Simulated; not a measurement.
# Cr chain started as a strip of triangles: period, moment and channels by functional, part 2 of 4

How many channels does the Cr chain started as a strip of triangles carry, and how sure is the answer?

DFT PBE, plane waves, PAW; relaxation of a chain's period (the session's first sound run).

So far, absolute moment (μB): step 2 (relaxation of atoms and period, level PBE, cutoff 420 eV) 9.79.

In doubt: warnings of the run leave room for a lower electronic state, so energies may not be the lowest and differences between runs may mislead.

## Step 3: The wire at its relaxed period, level PBE, cutoff 420 eV

This step: DFT PBE, plane waves, PAW; channels and complex bands of a perfect chain.

At the relaxed period the Bloch states of the perfect chain are found at each energy: those that move forward count the open channels, and those that decay describe how a disturbance dies away inside the wire itself. An energy step of 0.035 eV is under the 0.039 eV that the program asks for its thermal average at 300 K.

input.yaml reads:

```yaml
crystal:
  lattice:
    - [9.0, 0.0, 0.0]
    - [0.0, 7.5, 0.0]
    - [0.0, 0.0, 2.8351065377]
  atoms:
    - { symbol: Cr, position: [0.360840543, 0.5, 0.0], spin: 4.09 }
    - { symbol: Cr, position: [0.639159457, 0.5, 0.5], spin: 4.09 }
magnetization:
  spin_polarized: true
kpoints:
  mp_grid: { grid: [1, 1, 29] }
  band_path: { path: ["Γ", Z], npoints: 60 }
scf:
  occupations: { method: fermi_dirac, width: 0.05 }
hamiltonian:
  xc: pbe
output:
  transmission:
    e_range: [-2, 2]
    de: 0.035
    kmesh: [1, 1]
    reduced_basis: true
    leads: [[0, 0]]
  dos: { projected: true, e_range: [-6, 4] }
  write_potential: true
  write_density: true
  volumetric_format: npy
  elf: true
```

Started as:

```bash
$ dft run input.yaml --threads 4 --pin off --max-ram 8192MiB --backend cpu --events-out ev --progress --plain --runs-dir out
```

Numbers of over 12 decimals in the logs are rounded to 6 here.

The program printed:

```text
[...]
Crystal: 2 atoms, lattice volume = 191.370 Å³
Basis set: ecut = 420 eV, 3755 PW (Γ)
Bands: 23, of which v1, the nominal top of the filled ones, is band 14 counted from 1 (13 counted from 0)
Symmetry: 8 space group operations
[...]
k-points: 15 of 29
[...]
Starting moments: Σ|m| = 8.18 μB on 2 of 2 sites
[...]
SCF iter   1: F=—  HF=-6749.497488 eV  |F-HF|=—  |Δ(HF+E_count)|=         —  Δρ=2.08e-2 (↑1.29e-2 ↓2.08e-2)  dr2=1.54e0  dr2_m=3.66e-1  M=9.342 μB ∫|m|=9.342 μB  β_m=0.30  ethr=3.10e-3  ⟨swp⟩=5.6  Hψ=3019  notcnv=0
[...]
SCF iter  10: F=-6749.403679 eV  HF=-6749.403679 eV  |F-HF|=1.01e-9  |Δ(HF+E_count)|=   1.83e-8  Δρ=7.23e-7 (↑7.23e-7 ↓3.87e-7)  dr2=1.65e-9  dr2_m=1.73e-10  M=9.786 μB ∫|m|=9.786 μB  ethr=4.96e-11  ⟨swp⟩=3.6  Hψ=2272  notcnv=0
SCF 1 converged in 10 iterations: F = -6749.403679 eV  dr2 = 1.65e-9
[...]
transmission: 8 of 48 steps passed
transmission: 12 of 48 steps passed
[...]
transmission: 48 of 48 steps passed
WARN: The output density's exchange-correlation potential varies sharply where the density is thin. Do not read a vacuum level from v_tot or v_xc, or from such a field of the output density. On a cell that repeats whose density bears no net charge and no dipole along the vacuum's axis use v_es (v_loc + v_h of the components); under efield.dipole_correction with no amplitude use v_es + v_field, which holds any externa [...]
NSCF: frozen V_eff on 61 k-points
SCF converged after 10 iterations
Magnetization: 9.7861 μB (18.8931 up, 9.1069 down)
Absolute magnetization: 9.7862 μB (∫|ρ↑−ρ↓|, with the PAW one-centre terms)
[...]
Per-site moments (μB) at R_I (Å): [(4.089401, 1.169481), (4.089401, 1.169481)]
Free energy (F): -6749.403679 eV
[...]
Internal energy: -6749.387773 eV  (E = F + TS)
E sigma→0 (E₀):  -6749.395726 eV
Entropy (-TS):   -0.015906 eV (-7.953 meV/atom)
Fermi energy:    -0.666251 eV
[...]
--- Band table (eV; the first three rows and the last of 30) ---
  k-point 0 ↑: bands = [... 10 lower, -2.2946, -2.1246, -1.9577, -1.5456, -1.3486, -1.3062, -1.2110, -0.8781, ... 5 higher]
  k-point 1 ↑: bands = [... 10 lower, -2.2901, -2.1141, -1.9537, -1.5480, -1.3966, -1.3543, -1.1136, -0.8912, ... 5 higher]
  k-point 2 ↑: bands = [... 10 lower, -2.2772, -2.0836, -1.9420, -1.5930, -1.4727, -1.3735, -0.9786, -0.9265, ... 5 higher]
  k-point 14 ↓: bands = [... 10 lower, 0.8528, 0.8961, 1.6351, 1.7669, 2.4106, 2.4455, 2.4711, 2.5401, ... 5 higher]
--- Transmission ---
  basis      : 595 plane waves across, 4 finite elements along
  points     : 1, standing for a mesh of 1 x 1
  filling    : by the input's occupations and mesh, since the crystals that have channels conduct as metals do. If one of these is a semiconductor, that mesh has misplaced its level
  energies   : 115 from -2.000000 to 1.990000 eV about the Fermi level, 0.035000 eV apart; the leads are filled to 0.000000 eV, and channels, transmission and decay are at -0.005000 eV
  crystal 0  : Cr2, at the sites [0, 0], period 2.8351 Å: whole cells are its period
    offset         : up to 0.0000 Å between an atom of the period and one for which it stands
    filled         : 8.9 meV over the level at which it is neutral
    channels       : 3.000000e0 up, 2.000000e0 down
    conductance    : 2.9107e14 S/m² at 300 K; may be off by some 0.0 % by where its bands' edges are placed, 0.5 % from the distance to neutral
```

Wall time 57 s (4 threads of Arm Neoverse V1, shared host); peak memory 0.73 GiB.

This step gave:

```
energy at zero smearing                                   : -6749.3957 eV
total moment                                              : 9.786 μB
absolute moment                                           : 9.786 μB
channels at the energy nearest the Fermi level, spin up   : 3
channels at the energy nearest the Fermi level, spin down : 2
conductance of the lead as this run defines it            : 2.536 G₀
band gap                                                  : 0 eV
```

Open channels of the lead against energy, zero at the Fermi level:

| energy (eV) | spin up | spin down |
| --- | --- | --- |
| -2.000 | 2 | 1 |
| -1.895 | 2 | 1 |
| -1.790 | 2 | 1 |
| -1.685 | 2 | 1 |
| -1.615 | 3 | 1 |
| -1.510 | 3 | 1 |
| -1.405 | 4 | 1 |
| -1.300 | 4 | 1 |
| -1.195 | 5 | 1 |
| -1.090 | 5 | 1 |
| -0.985 | 5 | 1 |
| -0.915 | 5 | 1 |
| -0.810 | 8 | 1 |
| -0.705 | 8 | 1 |
| -0.600 | 6 | 1 |
| -0.495 | 7 | 2 |
| -0.390 | 5 | 2 |
| -0.285 | 5 | 2 |
| -0.215 | 5 | 2 |
| -0.110 | 4 | 2 |
| -0.005 | 3 | 2 |
| 0.100 | 3 | 2 |
| 0.205 | 2 | 2 |
| 0.310 | 2 | 2 |
| 0.415 | 2 | 2 |
| 0.485 | 2 | 2 |
| 0.590 | 2 | 2 |
| 0.695 | 2 | 2 |
| 0.800 | 4 | 2 |
| 0.905 | 4 | 2 |
| 1.010 | 4 | 2 |
| 1.115 | 4 | 2 |
| 1.185 | 4 | 2 |
| 1.290 | 4 | 0 |
| 1.395 | 4 | 3 |
| 1.500 | 4 | 3 |
| 1.605 | 4 | 4 |
| 1.710 | 4 | 6 |
| 1.815 | 4 | 3 |
| 1.885 | 4 | 3 |

Spin up; the slowest values at each energy, most degenerate partners merged, listed up to 1.5 1/Å. Im kz of the slowest decaying states against energy, zero at the Fermi level:

| energy (eV) | decay 1 (Å⁻¹) | decay 2 (Å⁻¹) | decay 3 (Å⁻¹) | decay 4 (Å⁻¹) |
| --- | --- | --- | --- | --- |
| -2.000 | 0.277 | 0.377 | 0.501 | 0.586 |
| -1.790 | 0.162 | 0.262 | 0.401 | 0.414 |
| -1.615 | 0.0500 | 0.235 | 0.283 | 0.571 |
| -1.405 | 0.173 | 0.214 | 0.372 | 0.632 |
| -1.195 | 0.205 | 0.247 | 0.523 | 0.946 |
| -0.985 | 0.173 | 0.244 | 0.342 | 0.854 |
| -0.810 | 0.204 | 0.739 | 1.02 | 1.03 |
| -0.600 | 0.0266 | 0.0969 | 0.381 | 0.991 |
| -0.390 | 0.0429 | 0.378 | 0.414 | 0.958 |
| -0.215 | 0.203 | 0.535 | 0.621 | 0.935 |
| -0.005 | 0.0759 | 0.260 | 0.301 | 0.659 |
| 0.205 | 0.0447 | 0.132 | 0.336 | 0.376 |
| 0.415 | 0.0847 | 0.135 | 0.382 | 0.440 |
| 0.590 | 0.0683 | 0.108 | 0.408 | 0.488 |
| 0.800 | 0.429 | 0.538 | 0.819 | 0.895 |
| 1.010 | 0.441 | 0.583 | 0.792 | 0.896 |
| 1.185 | 0.444 | 0.617 | 0.769 | 0.896 |
| 1.395 | 0.443 | 0.653 | 0.740 | 0.871 |
| 1.605 | 0.434 | 0.685 | 0.709 | 0.839 |
| 1.815 | 0.419 | 0.675 | 0.714 | 0.808 |

Spin down; the slowest values at each energy, most degenerate partners merged, listed up to 1.5 1/Å. Im kz of the slowest decaying states against energy, zero at the Fermi level:

| energy (eV) | decay 1 (Å⁻¹) | decay 2 (Å⁻¹) | decay 3 (Å⁻¹) | decay 4 (Å⁻¹) |
| --- | --- | --- | --- | --- |
| -2.000 | 0.529 | 0.979 | 1.08 | 1.14 |
| -1.790 | 0.491 | 0.951 | 1.05 | 1.12 |
| -1.615 | 0.456 | 0.928 | 1.02 | 1.10 |
| -1.405 | 0.411 | 0.899 | 0.989 | 1.07 |
| -1.195 | 0.358 | 0.868 | 0.953 | 1.04 |
| -0.985 | 0.295 | 0.837 | 0.915 | 1.01 |
| -0.810 | 0.229 | 0.810 | 0.881 | 0.984 |
| -0.600 | 0.102 | 0.775 | 0.837 | 0.949 |
| -0.390 | 0.739 | 0.789 | 0.910 | 0.919 |
| -0.215 | 0.707 | 0.745 | 0.874 | 0.891 |
| -0.005 | 0.667 | 0.687 | 0.828 | 0.854 |
| 0.205 | 0.623 | 0.623 | 0.777 | 0.807 |
| 0.415 | 0.554 | 0.575 | 0.718 | 0.754 |
| 0.590 | 0.498 | 0.531 | 0.662 | 0.705 |
| 0.800 | 0.439 | 0.472 | 0.580 | 0.637 |
| 1.010 | 0.384 | 0.403 | 0.470 | 0.554 |
| 1.185 | 0.322 | 0.333 | 0.335 | 0.464 |
| 1.395 | 0.214 | 0.257 | 0.286 | 0.501 |
| 1.605 | 0.101 | 0.316 | 0.384 | 0.419 |
| 1.815 | 0.0662 | 0.218 | 0.291 | 0.394 |

Electronic bands along the path, in eV, zero at the Fermi level:

| point | up 17 | up 18 | up 19 | up 20 | down 9 | down 10 | down 11 | down 12 |
| --- | --- | --- | --- | --- | --- | --- | --- | --- |
| Γ | -0.54 | -0.21 | -0.07 | 0.17 | -2.58 | -0.55 | 1.31 | 1.54 |
| halfway | -0.64 | -0.51 | -0.42 | 0.52 | -1.34 | 0.84 | 1.41 | 1.47 |
| Z | -0.40 | -0.40 | 1.59 | 1.59 | 0.51 | 0.51 | 1.54 | 1.54 |

Spin density in the ca plane at fractional y = 0.500, with atoms of Cr within 0.2 Å of it.

Ten even steps from '_' (0.0 e/Å³) to '@' (5.5 e/Å³), each cell a mean:
```
______________________________
______________________________
______________________________
______________________________
______________________________
______________________________
______________....____________
__________::--++++--::________
________..--**@@@@**--..______
__________..--====--..________
______________________________
______________________________
______________________________
::::..____________________..::
%%**--..________________..--**
@@##==..________________..==##
::::..____________________..::
______________________________
______________________________
______________________________
______________________________
______________________________
______________________________
______________________________
```
Columns run along c (2.8 Å), rows up along a (9.0 Å). Atoms in or near the plane, at fractional coordinates: Cr at (0.00, 0.36), Cr at (0.50, 0.64).

Valence density in the ca plane at fractional y = 0.500, with atoms of Cr within 0.2 Å of it. It is the smooth field of the valence electrons, not physical close to the nuclei.

Values in e/Å³, 24 rows by 15 columns, each cell a mean:
```
 0  0  0  0  0  0  0  0  0  0  0  0  0  0  0
 0  0  0  0  0  0  0  0  0  0  0  0  0  0  0
 0  0  0  0  0  0  0  0  0  0  0  0  0  0  0
 0  0  0  0  0  0  0  0  0  0  0  0  0  0  0
 0  0  0  0  0  0  0  0  0  0  0  0  0  0  0
 0  0  0  0  0  0  0  0  0  0  0  0  0  0  0
 0  0  0  0  0  1  2  2  2  2  1  0  0  0  0
 0  0  0  1  2  4  9 12 12  9  4  2  1  0  0
 0  0  0  1  2  7 14 21 21 14  7  2  1  0  0
 0  0  0  0  1  3  7  9  9  7  3  1  0  0  0
 0  0  0  0  0  1  1  2  2  1  1  0  0  0  0
 0  0  0  0  0  0  0  0  0  0  0  0  0  0  0
 1  1  0  0  0  0  0  0  0  0  0  0  0  0  1
 5  4  2  1  0  0  0  0  0  0  0  0  1  2  4
17 14  8  3  1  0  0  0  0  0  0  1  3  8 14
20 16  9  4  1  0  0  0  0  0  0  1  4  9 16
 6  5  3  1  0  0  0  0  0  0  0  0  1  3  5
 1  1  0  0  0  0  0  0  0  0  0  0  0  0  1
 0  0  0  0  0  0  0  0  0  0  0  0  0  0  0
 0  0  0  0  0  0  0  0  0  0  0  0  0  0  0
 0  0  0  0  0  0  0  0  0  0  0  0  0  0  0
 0  0  0  0  0  0  0  0  0  0  0  0  0  0  0
 0  0  0  0  0  0  0  0  0  0  0  0  0  0  0
 0  0  0  0  0  0  0  0  0  0  0  0  0  0  0
```
Columns run along c (2.8 Å), rows up along a (9.0 Å). Atoms in or near the plane, at fractional coordinates: Cr at (0.00, 0.36), Cr at (0.50, 0.64).

ELF in the ca plane at fractional y = 0.500, with atoms of Cr within 0.2 Å of it. It is the smooth field of the valence electrons, not physical close to the nuclei.

Ten even steps from '_' (0.00) to '@' (0.94), each cell a mean:
```
______________________________
______________________________
----::::::............::::::--
++====--::::::....::::::--====
**++==--::::........::::--==++
**++==::::............::::==++
++==::..::--==++++==--::..::==
==--::::==##%%@@@@%%##==::::--
==--..::++%%@@@@@@@@%%++::..--
==--....--**##%%%%##**--....--
++==--::..::--------::..::--==
----------::::::::::::--------
::::::::::--========--::::::::
****++--....--====--....--++**
@@@@%%**--..::----::..--**%%@@
@@@@%%**==::::====::::==**%%@@
####**==::::--====--::::==**##
::::::....::==++++==::....::::
......::::--++****++--::::....
....::::--==++++++++==--::::..
....::::::----====----::::::..
..............::::............
______________________________
______________________________
```
Columns run along c (2.8 Å), rows up along a (9.0 Å). Atoms in or near the plane, at fractional coordinates: Cr at (0.00, 0.36), Cr at (0.50, 0.64).

By hand: the program gives 2.9107 × 10^14 S/m² over the cell's cross-section of 67.50 Å² = 6.750 × 10^-19 m², so one cell conducts 1.965 × 10^-4 S. Divided by G0 = 2e²/h = 7.748 × 10^-5 S this is 2.54 G0, a resistance of 5.09 kΩ.

At the computed energy nearest the Fermi level there are 3 spin-up and 2 spin-down channels, and the thermal average gives 2.54 G₀.

## Step 4: Relaxation of atoms and period

This step: DFT RPBE, plane waves, PAW; relaxation of a chain's period.

The relaxation is repeated under another functional. RPBE strengthens the exchange enhancement and tends to longer, weaker bonds than PBE.

input.yaml, the sections that differ from step 3:

```yaml
crystal:
  lattice:
    - [9.0, 0.0, 0.0]
    - [0.0, 7.5, 0.0]
    - [0.0, 0.0, 2.72023]
  atoms:
    - { symbol: Cr, position: [0.370884444, 0.5, 0.0], spin: 5.0 }
    - { symbol: Cr, position: [0.629115556, 0.5, 0.5], spin: 5.0 }
kpoints:
  mp_grid: { grid: [1, 1, 30] }
hamiltonian:
  xc: rpbe
relax:
  cell: { fix: [a, b, alpha, beta, gamma] }
  max_steps: 60
# magnetization, scf: as in step 3
# output: removed
```

The program printed:

```text
[...]
Crystal: 2 atoms, lattice volume = 183.616 Å³
Basis set: ecut = 420 eV, 3635 PW (Γ), exchange–correlation on 128×108×40 points (8 copies of the dense FFT grid, shifted against one another)
Bands: 23, of which v1, the nominal top of the filled ones, is band 14 counted from 1 (13 counted from 0)
Symmetry: 8 space group operations
[...]
-0.000000       0.000000       0.008859
  P = ⅓ Tr σ = -0.0221 GPa (-0.221 kbar)
--- Relaxed structure (5 steps of the walk, 5 accepted, 2 SCFs on fresh bases) ---
[...]
cell:  # Å, volume = 195.5128 Å³
    - [9.0, 0.0, 0.0]
    - [0.0, 7.5, 0.0]
    - [0.0, 0.0, 2.896485]
  atoms:
    - { symbol: Cr, position: [0.358075, 0.500000, 0.0] }
    - { symbol: Cr, position: [0.641925, 0.500000, 0.5] }
[key lines of the parts left out:]
SCF converged after 14 iterations
Magnetization: 9.9495 μB (18.9747 up, 9.0253 down)
Free energy (F): -6759.289709 eV
Fermi energy:    -0.605405 eV
```

Elapsed: 20 s, on 4 threads; peak memory 0.53 GiB; 72 s of CPU time.

The steps of the relaxation:

| step | energy less that of the first step (eV) | largest force component (eV/Å) | pressure (GPa) | volume (Å³) |
| --- | --- | --- | --- | --- |
| 1 | 0.0000 | 0.9246 | 1.43 | 183.62 |
| 2 | -0.1679 | 0.0179 | 0.26 | 190.23 |
| 3 | -0.1783 | 0.0155 | 0.06 | 193.34 |
| 4 | -0.1800 | 0.0017 | -0.03 | 195.15 |
| 5* | -0.1816 | 0.0019 | -0.01 | 195.15 |
| 6 | -0.1817 | 0.0003 | -0.02 | 195.51 |
| 7* | -0.1817 | 0.0003 | -0.02 | 195.51 |

Relaxation steps marked * repeat the geometry before them on a plane-wave basis chosen anew for their cell, so energy and pressure can jump there.

Forces are held to the 8 operations that the run works with; a distortion that breaks them can't arise in this run.

| cell as run | before | after | change |
| --- | --- | --- | --- |
| c (Å) | 2.720 | 2.896 | +6.5 % |

The atoms that moved most (Å, along periodic axes as changes of fractional coordinates times the final cell, across vacuum about the mean position):

| atom | dx | dy | dz | length |
| --- | --- | --- | --- | --- |
| Cr1 | -0.115 | 0.000 | 0.000 | 0.115 |
| Cr2 | 0.115 | 0.000 | 0.000 | 0.115 |

The relaxed structure:

```
Cr
1.0
     9.00000    0.00000    0.00000
     0.00000    7.50000    0.00000
     0.00000    0.00000    2.89649
Cr
2
Cartesian
  3.2227 3.7500 0.0000
  5.7773 3.7500 1.4482
```

The cell's length comes to 2.896 Å, +2.2 % against the first run, with an absolute moment of 9.95 μB a cell.

## Step 5: The wire at its relaxed period, level RPBE, cutoff 420 eV

This step: DFT RPBE, plane waves, PAW; channels and complex bands of a perfect chain.

The channels are counted again under RPBE, at the period that it gave.

input.yaml reads:

```yaml
crystal:
  lattice:
    - [9.0, 0.0, 0.0]
    - [0.0, 7.5, 0.0]
    - [0.0, 0.0, 2.8964852478]
  atoms:
    - { symbol: Cr, position: [0.35807545, 0.5, 0.0], spin: 4.19 }
    - { symbol: Cr, position: [0.64192455, 0.5, 0.5], spin: 4.19 }
magnetization:
  spin_polarized: true
kpoints:
  mp_grid: { grid: [1, 1, 28] }
  band_path: { path: ["Γ", Z], npoints: 60 }
scf:
  occupations: { method: fermi_dirac, width: 0.05 }
hamiltonian:
  xc: rpbe
output:
  transmission:
    e_range: [-2, 2]
    de: 0.035
    kmesh: [1, 1]
    reduced_basis: true
    leads: [[0, 0]]
  dos: { projected: true, e_range: [-6, 4] }
```

The program printed:

```text
[...]
Crystal: 2 atoms, lattice volume = 195.513 Å³
Basis set: ecut = 420 eV, 3807 PW (Γ)
Bands: 23, of which v1, the nominal top of the filled ones, is band 14 counted from 1 (13 counted from 0)
Symmetry: 8 space group operations
[...]
k-points: 15 of 28
[...]
Starting moments: Σ|m| = 8.38 μB on 2 of 2 sites
[...]
--- Transmission ---
  basis      : 595 plane waves across, 4 finite elements along
  points     : 1, standing for a mesh of 1 x 1
[...]
crystal 0  : Cr2, at the sites [0, 0], period 2.8965 Å: whole cells are its period
[...]
filled         : 6.6 meV over the level at which it is neutral
    channels       : 3.000000e0 up, 2.000000e0 down
[...]
[key lines of the parts left out:]
SCF converged after 10 iterations
Magnetization: 9.9510 μB (18.9755 up, 9.0245 down)
Free energy (F): -6759.289728 eV
Fermi energy:    -0.602998 eV
```

Elapsed: 58 s, on 4 threads; peak memory 0.74 GiB; 3.5 min of CPU time.

At the computed energy nearest the Fermi level there are 3 spin-up and 2 spin-down channels, and the thermal average gives 2.48 G₀.

## Step 6: Relaxing the period, cutoff 500 eV

This step: DFT r2SCAN, plane waves, PAW; relaxation of a chain's period.

The relaxation is repeated under another functional. r2SCAN also reads the kinetic-energy density; it often gives larger moments and wider gaps than PBE, at a higher cost. Against the first PBE run of this kind, the cutoff is 500 eV against 420.

input.yaml, the sections that differ from step 5:

```yaml
crystal:
  lattice:
    - [9.0, 0.0, 0.0]
    - [0.0, 7.5, 0.0]
    - [0.0, 0.0, 2.72023]
  atoms:
    - { symbol: Cr, position: [0.370884444, 0.5, 0.0], spin: 5.0 }
    - { symbol: Cr, position: [0.629115556, 0.5, 0.5], spin: 5.0 }
kpoints:
  mp_grid: { grid: [1, 1, 30] }
hamiltonian:
  xc: r2scan
relax:
  cell: { fix: [a, b, alpha, beta, gamma] }
  max_steps: 60
# magnetization, scf: as in step 5
# output: removed
```

The program printed:

```text
[...]
Crystal: 2 atoms, lattice volume = 183.616 Å³
Basis set: ecut = 500 eV, 4639 PW (Γ), exchange–correlation on 288×240×80 points (64 copies of the dense FFT grid, shifted against one another)
Bands: 23, of which v1, the nominal top of the filled ones, is band 14 counted from 1 (13 counted from 0)
Symmetry: 8 space group operations
[...]
0.000000      -0.253306       0.000000
        0.000000       0.000000       0.048845
  P = ⅓ Tr σ = -0.0314 GPa (-0.314 kbar)
--- Relaxed structure (4 steps of the walk, 4 accepted, 1 SCFs on fresh bases) ---
[...]
cell:  # Å, volume = 195.8223 Å³
    - [9.0, 0.0, 0.0]
    - [0.0, 7.5, 0.0]
    - [0.0, 0.0, 2.901071]
  atoms:
    - { symbol: Cr, position: [0.357068, 0.5, 0.0] }
    - { symbol: Cr, position: [0.642932, 0.5, 0.5] }
[key lines of the parts left out:]
SCF converged after 14 iterations
Magnetization: 10.4999 μB (19.2499 up, 8.7501 down)
Free energy (F): -6760.323974 eV
Fermi energy:    -0.592592 eV
```

The job ended after 45 s (4 threads; peak memory 1 GiB; 2.9 min of CPU time).

The steps of the relaxation:

| step | energy less that of the first step (eV) | largest force component (eV/Å) | pressure (GPa) | volume (Å³) |
| --- | --- | --- | --- | --- |
| 1 | 0.0000 | 1.3137 | 1.90 | 183.62 |
| 2 | -0.2338 | 0.1934 | 0.03 | 191.68 |
| 3 | -0.2457 | 0.1146 | -0.01 | 193.48 |
| 4 | -0.2514 | 0.0049 | -0.03 | 195.82 |
| 5* | -0.2527 | 0.0047 | -0.03 | 195.82 |

Relaxation steps marked * repeat the geometry before them on a plane-wave basis chosen anew for their cell, so energy and pressure can jump there.

Forces are held to the 8 operations that the run works with; a distortion that breaks them can't arise in this run.

| cell as run | before | after | change |
| --- | --- | --- | --- |
| c (Å) | 2.720 | 2.901 | +6.6 % |

The atoms that moved most (Å, along periodic axes as changes of fractional coordinates times the final cell, across vacuum about the mean position):

| atom | dx | dy | dz | length |
| --- | --- | --- | --- | --- |
| Cr1 | -0.124 | 0.000 | 0.000 | 0.124 |
| Cr2 | 0.124 | 0.000 | 0.000 | 0.124 |

The relaxed structure:

```cif
data_structure
_symmetry_space_group_name_H-M 'P 1'
_symmetry_Int_Tables_number 1
_cell_length_a 9.0000
_cell_length_b 7.5000
_cell_length_c 2.9011
_cell_angle_alpha 90.000
_cell_angle_beta 90.000
_cell_angle_gamma 90.000
_cell_volume 195.82
loop_
_atom_site_label
_atom_site_type_symbol
_atom_site_fract_x
_atom_site_fract_y
_atom_site_fract_z
_atom_site_occupancy
Cr1 Cr 0.35707 0.50000 0.00000 1
Cr2 Cr 0.64293 0.50000 0.50000 1
```

The cell's length comes to 2.901 Å, +2.3 % against the first run, with an absolute moment of 10.50 μB a cell.

(Part 2 of 4 ends here.)

[Logs are printed without paths, hosts, clocks, repeated set-up lines and the standing remarks that a program may print on its own settings, such as how far it seeks lower states.]

[Hosts, paths, dates, database ids (printed as entryN), source tags and the programs' standing remarks are cut or masked in the printed files.]
